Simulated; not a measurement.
# The 1T-CdF2 bilayer (AA) between two gates, part 2 of 3

Aim: screening and gap of the neutral 1T-CdF2 bilayer (AA) between oppositely charged gates.

Plane-wave DFT, PBE-D3(BJ), built-in PAW (the session's first sound run).

So far, gap on the k-mesh (eV): step 2 (relaxation) 3.51.

## 3. Gated layer, displacement field 0

The slab is cut off from its images along the normal. Two sheets of opposite charge stand for the gates, so the stack stays neutral in a displacement field; barriers ahead of the sheets keep electrons from leaking to them. The uncharged case sets the zero.

The cell differs from the one that the last finished run ended in (c 45.768 → 43.675 Å).

The input, input.yaml:

```yaml
crystal:
  lattice:
    - [3.5355136978, 0.0, 0.0]
    - [-1.7677568489, 3.0618446777, 0.0]
    - [0.0, 0.0, 43.6746334591]
  atoms:
    - { symbol: F, position: [0.6666666667, 0.3333333333, 0.4281661578] }
    - { symbol: Cd, position: [0.0, 0.0, 0.4511546981] }
    - { symbol: F, position: [0.3333333333, 0.6666666667, 0.4739545011] }
    - { symbol: F, position: [0.6666666667, 0.3333333333, 0.5260454989] }
    - { symbol: Cd, position: [0.0, 0.0, 0.5488453019] }
    - { symbol: F, position: [0.3333333333, 0.6666666667, 0.5718338422] }
  periodic: [true, true, false]
  symmetry: { detect: true }
kpoints:
  mp_grid: { grid: [30, 30, 1] }
  band_path:
    path: [[0, 0, 0], [0.5, 0, 0], [0.33333333, 0.33333333, 0], [0, 0, 0]]
    npoints: 16
hamiltonian:
  xc: pbe
  dispersion: d3bj
scf:
  occupations: { method: fermi_dirac, width: 0.02585 }
  convergence: { dr2_threshold: 1.0e-10 }
output:
  forces: true
  eigenvalues: true
  dos: { projected: true, e_range: [-3, 3], de: 0.01 }
  write_potential: true
  write_density: true
  volumetric_format: npy
  elf: true
external_charges:
  - { charge: 0, barrier: 10, axis: 3, height: 27.975, sigma: 0.25 }
  - { charge: 0, barrier: 10, axis: 3, height: 15.7, sigma: 0.25 }
```

The run is started by

```sh
$ dft run input.yaml --threads 4 --pin off --max-ram 6144MiB --backend cpu --events-out ev --progress --plain --runs-dir out
```

Numbers of over 12 decimals in the logs are rounded to 6 here.

Log:

```text
[...]
Crystal: 6 atoms, lattice volume = 472.786 Å³
Basis set: ecut = 420 eV, 9163 PW (Γ), exchange–correlation on 48×48×600 points (8 copies of the dense FFT grid, shifted against one another)
Bands: 41, of which v1, the nominal top of the filled ones, is band 34 counted from 1 (33 counted from 0)
Symmetry: 6 space group operations
k-points: 91 of 900 (time reversal used)
[...]
SCF iter   1: F=—  HF=-19744.540574 eV  |F-HF|=—  |Δ(HF+E_count)|=         —  Δρ=6.10e-4  dr2=4.66e-3  ethr=1.77e-3  ⟨swp⟩=24.8  Hψ=32288  notcnv=0  defer=30
[...]
SCF iter   9: F=-19744.542415 eV  HF=-19744.542415 eV  |F-HF|=1.71e-10  |Δ(HF+E_count)|=   2.32e-8  Δρ=6.86e-8  dr2=1.57e-11  ethr=1.00e-12  ⟨swp⟩=24.4  Hψ=33022  notcnv=0
SCF 1 converged in 9 iterations: F = -19744.542415 eV  dr2 = 1.57e-11
[...]
NSCF: frozen V_eff on 49 k-points
[...]
SCF converged after 9 iterations
Free energy (F): -19744.542415 eV
[...]
Internal energy: -19744.542415 eV  (E = F + TS)
E sigma→0 (E₀):  -19744.542415 eV
Fermi energy:    -6.979515 eV
[...]
--- Forces (eV/Å), atoms and charges each counted from 1 ---
  atom   1  F      0.00000000     0.00000000     0.00169027
  atom   2  Cd     0.00000000     0.00000000     0.00100348
  atom   3  F      0.00000000    -0.00000000    -0.00009333
  atom   4  F      0.00000000     0.00000000     0.00009227
  atom   5  Cd     0.00000000    -0.00000000    -0.00100032
  atom   6  F     -0.00000000    -0.00000000    -0.00168854
  external charge   1     0.00000000     0.00000000     0.00263753
  external charge   2     0.00000000     0.00000000    -0.00264094
  max |Σ_I F_I| component, the external charges' with the atoms': 4.06e-7 eV/Å
--- Band table (eV; the first three rows and the last of 91) ---
  k-point 0: bands = [... 30 lower, -8.8484, -8.8484, -8.7849, -8.7849, -5.2736, -4.4117, -1.5004, -0.4014, ... 3 higher]
  k-point 1: bands = [... 30 lower, -8.8626, -8.8517, -8.8013, -8.7874, -5.2379, -4.3846, -1.4774, -0.3790, ... 3 higher]
  k-point 2: bands = [... 30 lower, -8.9028, -8.8608, -8.8496, -8.7945, -5.1329, -4.3042, -1.4092, -0.3130, ... 3 higher]
  k-point 90: bands = [... 30 lower, -9.2041, -9.2041, -8.9689, -8.9689, -1.1092, -0.8330, 1.6196, 2.1823, ... 3 higher]
```

Run time: 58 s. Hardware: 4 threads of Arm Neoverse V2, shared host; peak memory 1.6 GiB; 3.9 min of CPU time.

This step gave:

| Property | Result |
| --- | --- |
| gap on the k-mesh | 3.511 eV |
| gap along the path | 3.511 eV |
| smallest direct gap along the path | 3.511 eV |
| gap, the smaller of path and mesh | 3.511 eV |
| potential beyond the upper barrier and gate, less the barrier, from the Fermi level | 6.979 eV |

Running mean over a fixed 2.8 Å (it still follows the layers) of the planar mean; beyond a gate it holds the 10 eV model barrier. The electron's electrostatic potential energy less the Fermi level by z:

```tsv
z (Å)	electron's electrostatic potential energy less the Fermi level (eV)
4	17.0
5	17.0
6	17.0
7	17.0
8	17.0
9	17.0
10	17.0
11	17.0
12	17.0
13	17.0
14	16.9
15	14.5
16	10.9
17	6.92
18	2.75
19	-1.42
20	-2.84
21	0.828
22	2.05
23	-0.378
24	-3.26
25	-0.0876
26	4.10
27	8.33
28	12.1
29	15.7
30	17.0
31	17.0
32	17.0
33	17.0
34	17.0
35	17.0
36	17.0
37	17.0
38	17.0
39	17.0
40	17.0
```

The density of states has structure finer than the step of the table below, so its rows give means over 0.1 eV, whole bins alone (the curve runs from -3 to 3 eV). Peaks (eV: height): -2.95: 14.2, -2.68: 9.61, -2.43: 14.5, -2.13: 22.9, -2.02: 14.9, -1.92: 33.9, -1.89: 35.3.

Density of states against energy, zero at the Fermi level of the run, which the smearing sets inside the gap; means over each step:

energy (eV), density of states (states/eV a cell) and a bar:
```
     -2.9        5.8 #######
     -2.8        7.1 ########
     -2.7        7.6 #########
     -2.6        2.9 ###
     -2.5        3.3 ####
     -2.4        6.6 ########
     -2.3        5.2 ######
     -2.2       15.2 ##################
     -2.1       13.0 ###############
     -2.0       10.6 #############
     -1.9       25.3 ##############################
     -1.8        4.2 #####
     -1.7        0.0 
     -1.6        0.0 
     -1.5        0.0 
     -1.4        0.0 
     -1.3        0.0 
     -1.2        0.0 
     -1.1        0.0 
     -1.0        0.0 
     -0.9        0.0 
     -0.8        0.0 
     -0.7        0.0 
     -0.6        0.0 
     -0.5        0.0 
     -0.4        0.0 
     -0.3        0.0 
     -0.2        0.0 
     -0.1        0.0 
      0.0        0.0 
      0.1        0.0 
      0.2        0.0 
      0.3        0.0 
      0.4        0.0 
      0.5        0.0 
      0.6        0.0 
      0.7        0.0 
      0.8        0.0 
      0.9        0.0 
      1.0        0.0 
      1.1        0.0 
      1.2        0.0 
      1.3        0.0 
      1.4        0.0 
      1.5        0.0 
      1.6        0.0 
      1.7        0.1 
      1.8        0.2 
      1.9        0.2 
      2.0        0.2 
      2.1        0.3 
      2.2        0.3 
      2.3        0.3 
      2.4        0.3 
      2.5        0.3 
      2.6        0.5 #
      2.7        0.6 #
      2.8        0.6 #
      2.9        0.6 #
```

Projected DOS per atom over height of the atomic layer and energy from the Fermi level. Layers: F Cd F F Cd F from below.

Ten even steps from '0' (0.00 states/eV) to '9' (3.36 states/eV), each cell a mean:
```
000000
000000
000000
000000
000000
000000
000000
000000
000000
000000
000000
000000
000000
000000
000000
000000
000000
414414
939939
514415
302203
505505
```
Columns: height of the atomic layer (Å) from 18.7 to 25.0 (not evenly spaced); rows upwards: energy from the Fermi level (eV) from -2.98 to 2.97.

Electronic bands along the path, in eV, zero at the Fermi level of the run, which the smearing sets inside the gap:

```tsv
point	band 31	band 32	band 33	band 34	band 35	band 36	band 37	band 38
Γ	-1.87	-1.87	-1.81	-1.81	1.71	2.57	5.48	6.58
halfway	-2.43	-2.11	-1.94	-1.86	3.31	3.87	6.56	7.64
M	-2.14	-2.13	-1.91	-1.81	5.48	5.69	7.43	7.55
halfway	-2.20	-2.14	-1.99	-1.93	5.64	5.89	7.95	8.05
K	-2.22	-2.22	-1.99	-1.99	5.87	6.15	8.60	9.16
halfway	-2.41	-2.18	-2.04	-1.89	3.74	4.23	6.88	7.95
Γ	-1.87	-1.87	-1.81	-1.81	1.71	2.57	5.48	6.58
```

ELF in the ca plane at fractional y = 0.000, with atoms of Cd within 0.2 Å of it. It is the smooth field of the valence electrons, not physical close to the nuclei.

Ten even steps from '0' (0.00) to '9' (0.86), each cell a mean:
```
00000000000000000000136875210000146874200000
00000000000000000000013543100000024542100000
00000000000000000001111111110001111111110000
00000000000000000013431002331002421002432100
00000000000000000023541002441003431013542100
00000000000000000012210001220001210001221000
00000000000000000000012331000000012321000000
00000000000000000000125664200000135664100000
00000000000000000000147985310000247985200000
```
Columns run along c (16.0 Å, from fractional 0.26 to 0.62 of the cell), rows up along a (3.5 Å). Atoms in or near the plane, at fractional coordinates: Cd at (0.45, 0.00), Cd at (0.55, 0.00).

Electrostatic potential energy in the ca plane at fractional y = 0.000, with atoms of Cd within 0.2 Å of it. With pseudopotentials it is smooth inside the atoms' cores, unlike the true potential.

Ten even steps from '0' (-31 eV) to '9' (10 eV), each cell a mean:
```
99999999999998777776520000366776510001467777
99999999999998777777641012567776631013567777
99999999999998777777665445677777665445677777
99999999999998777777766666777777766666777777
99999999999998777777766666677777766666777777
99999999999998777777766566677777766566677777
99999999999998777777653224667777653234677777
99999999999998777776530001466776520002567777
99999999999998777776520000366766410000467777
```
Columns run along c (16.0 Å, from fractional 0.26 to 0.62 of the cell; values clipped at the 3rd and 97th percentile), rows up along a (3.5 Å). Atoms in or near the plane, at fractional coordinates: Cd at (0.45, 0.00), Cd at (0.55, 0.00).

Valence density in the ca plane at fractional y = 0.000, with atoms of Cd within 0.2 Å of it. It is the smooth field of the valence electrons, not physical close to the nuclei.

Ten steps, logarithmic in the rise over the least value, from '0' (0 e/Å³) to '9' (23 e/Å³), each cell a mean:
```
00000000000000000000137986200000148985200000
00000000000000000000024653100000025653100000
00000000000000000000011221100000011211000000
00000000000000000000111001100000111001100000
00000000000000000000111001110000110001100000
00000000000000000000011111100000111111100000
00000000000000000000012332100000013331000000
00000000000000000000136875200000136874100000
00000000000000000000148997300000158996200000
```
Columns run along c (16.0 Å, from fractional 0.26 to 0.62 of the cell), rows up along a (3.5 Å). Atoms in or near the plane, at fractional coordinates: Cd at (0.45, 0.00), Cd at (0.55, 0.00).

The gap, the smaller of path and mesh, is 3.511 eV.

## 4. Gated layer, displacement field 0.905 V/nm

input.yaml, as its differences from that of step 3:

```diff
@@ -28,3 +28,2 @@
   eigenvalues: true
-  dos: { projected: true, e_range: [-3, 3], de: 0.01 }
   write_potential: true
@@ -32,5 +31,6 @@
   volumetric_format: npy
-  elf: true
 external_charges:
   - { charge: 0, barrier: 10, axis: 3, height: 27.975, sigma: 0.25 }
+  - { charge: -0.005413, axis: 3, height: 29.475, sigma: 0.42 }
   - { charge: 0, barrier: 10, axis: 3, height: 15.7, sigma: 0.25 }
+  - { charge: 0.005413, axis: 3, height: 14.2, sigma: 0.42 }
```

Log:

```text
[...]
Crystal: 6 atoms, lattice volume = 472.786 Å³
Basis set: ecut = 420 eV, 9163 PW (Γ), exchange–correlation on 48×48×600 points (8 copies of the dense FFT grid, shifted against one another)
Bands: 41, of which v1, the nominal top of the filled ones, is band 34 counted from 1 (33 counted from 0)
Symmetry: 6 space group operations
k-points: 91 of 900 (time reversal used)
[...]
SCF iter   1: F=—  HF=-19748.224427 eV  |F-HF|=—  |Δ(HF+E_count)|=         —  Δρ=5.05e-2  dr2=1.21e1  ethr=3.10e-3  ⟨swp⟩=22.5  Hψ=31018  notcnv=0
[...]
SCF iter  13: F=-19744.539940 eV  HF=-19744.539940 eV  |F-HF|=3.49e-10  |Δ(HF+E_count)|=  8.48e-10  Δρ=1.47e-7  dr2=7.06e-11  ethr=1.00e-12  ⟨swp⟩=26.2  Hψ=32921  notcnv=0
SCF 1 converged in 13 iterations: F = -19744.539940 eV  dr2 = 7.06e-11
[...]
SCF converged after 13 iterations
Free energy (F): -19744.539940 eV
[...]
Internal energy: -19744.539940 eV  (E = F + TS)
E sigma→0 (E₀):  -19744.539940 eV
Fermi energy:    -6.956526 eV
[...]
--- Forces (eV/Å), atoms and charges each counted from 1 ---
  atom   1  F      0.00000000     0.00000000    -0.03214847
  atom   2  Cd     0.00000000     0.00000000     0.06801236
  atom   3  F      0.00000000    -0.00000000    -0.03314731
  atom   4  F      0.00000000     0.00000000    -0.03319652
  atom   5  Cd     0.00000000    -0.00000000     0.06599106
  atom   6  F     -0.00000000    -0.00000000    -0.03525653
  external charge   1     0.00000000     0.00000000     0.00251505
  external charge   2     0.00000000     0.00000000    -0.00024518
  external charge   3     0.00000000     0.00000000    -0.00277047
  external charge   4     0.00000000     0.00000000     0.00024460
  max |Σ_I F_I| component, the external charges' with the atoms': 1.41e-6 eV/Å
--- Band table (eV; the first three rows and the last of 91) ---
  k-point 0: bands = [... 30 lower, -8.9095, -8.9095, -8.7233, -8.7233, -5.2828, -4.4040, -1.5105, -0.3943, ... 3 higher]
  k-point 1: bands = [... 30 lower, -8.9242, -8.9125, -8.7391, -8.7261, -5.2472, -4.3767, -1.4874, -0.3719, ... 3 higher]
  k-point 2: bands = [... 30 lower, -8.9664, -8.9209, -8.7850, -8.7338, -5.1425, -4.2961, -1.4194, -0.3059, ... 3 higher]
  k-point 90: bands = [... 30 lower, -9.2346, -9.2293, -8.9534, -8.9275, -1.1335, -0.8098, 1.6135, 2.1332, ... 3 higher]
```

Elapsed: 65 s, on 4 threads; peak memory 1.5 GiB; 4.3 min of CPU time.

Numbers from this step:

* gap on the k-mesh: 3.441 eV
* gap along the path: 3.441 eV
* smallest direct gap along the path: 3.441 eV
* gap, the smaller of path and mesh: 3.441 eV
* potential beyond the upper barrier and gate, less the barrier, from the Fermi level: 7.435 eV

Electronic bands along the path, in eV, zero at the Fermi level of the run, which the smearing sets inside the gap:

```tsv
point	band 31	band 32	band 33	band 34	band 35	band 36	band 37	band 38
Γ	-1.95	-1.95	-1.77	-1.77	1.67	2.55	5.45	6.56
halfway	-2.43	-2.12	-2.02	-1.83	3.28	3.86	6.53	7.62
M	-2.24	-2.07	-1.98	-1.78	5.42	5.70	7.36	7.56
halfway	-2.27	-2.16	-2.01	-1.91	5.59	5.89	7.89	8.06
K	-2.28	-2.27	-2.00	-1.97	5.82	6.15	8.57	9.09
halfway	-2.46	-2.20	-2.07	-1.88	3.70	4.22	6.84	7.93
Γ	-1.95	-1.95	-1.77	-1.77	1.67	2.55	5.45	6.56
```

Force by atom:

```tsv
atom	x (eV/Å)	y (eV/Å)	z (eV/Å)	size
F1	0.0000	0.0000	-0.0321	0.0321
Cd2	0.0000	0.0000	0.0680	0.0680
F3	0.0000	0.0000	-0.0331	0.0331
F4	0.0000	0.0000	-0.0332	0.0332
Cd5	0.0000	0.0000	0.0660	0.0660
F6	0.0000	0.0000	-0.0353	0.0353
```

The gap, the smaller of path and mesh, is 3.441 eV.

## 5. Gated layer, displacement field 1.81 V/nm

input.yaml, as its differences from that of step 4:

```diff
@@ -33,4 +33,4 @@
   - { charge: 0, barrier: 10, axis: 3, height: 27.975, sigma: 0.25 }
-  - { charge: -0.005413, axis: 3, height: 29.475, sigma: 0.42 }
+  - { charge: -0.010825, axis: 3, height: 29.475, sigma: 0.42 }
   - { charge: 0, barrier: 10, axis: 3, height: 15.7, sigma: 0.25 }
-  - { charge: 0.005413, axis: 3, height: 14.2, sigma: 0.42 }
+  - { charge: 0.010825, axis: 3, height: 14.2, sigma: 0.42 }
```

Log:

```text
[...]
Crystal: 6 atoms, lattice volume = 472.786 Å³
Basis set: ecut = 420 eV, 9163 PW (Γ), exchange–correlation on 48×48×600 points (8 copies of the dense FFT grid, shifted against one another)
Bands: 41, of which v1, the nominal top of the filled ones, is band 34 counted from 1 (33 counted from 0)
Symmetry: 6 space group operations
k-points: 91 of 900 (time reversal used)
[...]
--- Band table (eV; the first three rows and the last of 91) ---
  k-point 0: bands = [... 30 lower, -8.9934, -8.9934, -8.6378, -8.6378, -5.3095, -4.3816, -1.5398, -0.3739, ... 3 higher]
  k-point 1: bands = [... 30 lower, -9.0080, -8.9964, -8.6535, -8.6407, -5.2741, -4.3541, -1.5169, -0.3515, ... 3 higher]
  k-point 2: bands = [... 30 lower, -9.0490, -9.0046, -8.6992, -8.6486, -5.1702, -4.2728, -1.4491, -0.2855, ... 3 higher]
  k-point 90: bands = [... 30 lower, -9.3023, -9.2851, -8.8993, -8.8540, -1.1916, -0.7554, 1.5952, 2.0593, ... 3 higher]
[key lines of the parts left out:]
SCF converged after 13 iterations
Free energy (F): -19744.532518 eV
Fermi energy:    -6.928209 eV
```

Run time: 66 s. Hardware: 4 threads; peak memory 1.5 GiB; 4.4 min of CPU time.

The gap, the smaller of path and mesh, is 3.328 eV.

## 6. Gated layer, displacement field 2.71 V/nm

input.yaml, as its differences from that of step 5:

```diff
@@ -33,4 +33,4 @@
   - { charge: 0, barrier: 10, axis: 3, height: 27.975, sigma: 0.25 }
-  - { charge: -0.010825, axis: 3, height: 29.475, sigma: 0.42 }
+  - { charge: -0.016238, axis: 3, height: 29.475, sigma: 0.42 }
   - { charge: 0, barrier: 10, axis: 3, height: 15.7, sigma: 0.25 }
-  - { charge: 0.010825, axis: 3, height: 14.2, sigma: 0.42 }
+  - { charge: 0.016238, axis: 3, height: 14.2, sigma: 0.42 }
```

Log:

```text
[...]
Crystal: 6 atoms, lattice volume = 472.786 Å³
Basis set: ecut = 420 eV, 9163 PW (Γ), exchange–correlation on 48×48×600 points (8 copies of the dense FFT grid, shifted against one another)
Bands: 41, of which v1, the nominal top of the filled ones, is band 34 counted from 1 (33 counted from 0)
Symmetry: 6 space group operations
k-points: 91 of 900 (time reversal used)
[...]
--- Band table (eV; the first three rows and the last of 91) ---
  k-point 0: bands = [... 30 lower, -9.0784, -9.0784, -8.5501, -8.5501, -5.3512, -4.3470, -1.5864, -0.3426, ... 3 higher]
  k-point 1: bands = [... 30 lower, -9.0921, -9.0813, -8.5658, -8.5530, -5.3162, -4.3193, -1.5636, -0.3203, ... 3 higher]
  k-point 2: bands = [... 30 lower, -9.1286, -9.0895, -8.6115, -8.5610, -5.2132, -4.2370, -1.4964, -0.2543, ... 3 higher]
  k-point 90: bands = [... 30 lower, -9.3829, -9.3509, -8.8308, -8.7690, -1.2647, -0.6882, 1.5653, 1.9711, ... 3 higher]
[key lines of the parts left out:]
SCF converged after 13 iterations
Free energy (F): -19744.520146 eV
Fermi energy:    -6.905926 eV
```

Run time: 67 s. Hardware: 4 threads; peak memory 1.5 GiB; 4.4 min of CPU time.

The gap, the smaller of path and mesh, is 3.199 eV.

(Continued in part 3 of 3.)

[Logs are printed without paths, hosts, clocks, repeated set-up lines and the standing remarks that a program may print on its own settings, such as how far it seeks lower states.]

[Hosts, paths, dates, database ids (printed as entryN), source tags and the programs' standing remarks are cut or masked in the printed files.]

[Maps of the electrostatic potential energy from the program leave out the sawtooth potential of an applied field or a dipole correction, so their vacuum need not be flat; planar profiles and work functions include it.]

[The density of states shown here was stored with 400 of the rows of the run's finer table, so its peaks can read low, often by over a quarter, or be missed, and its means over a window can be off by a tenth or more.]
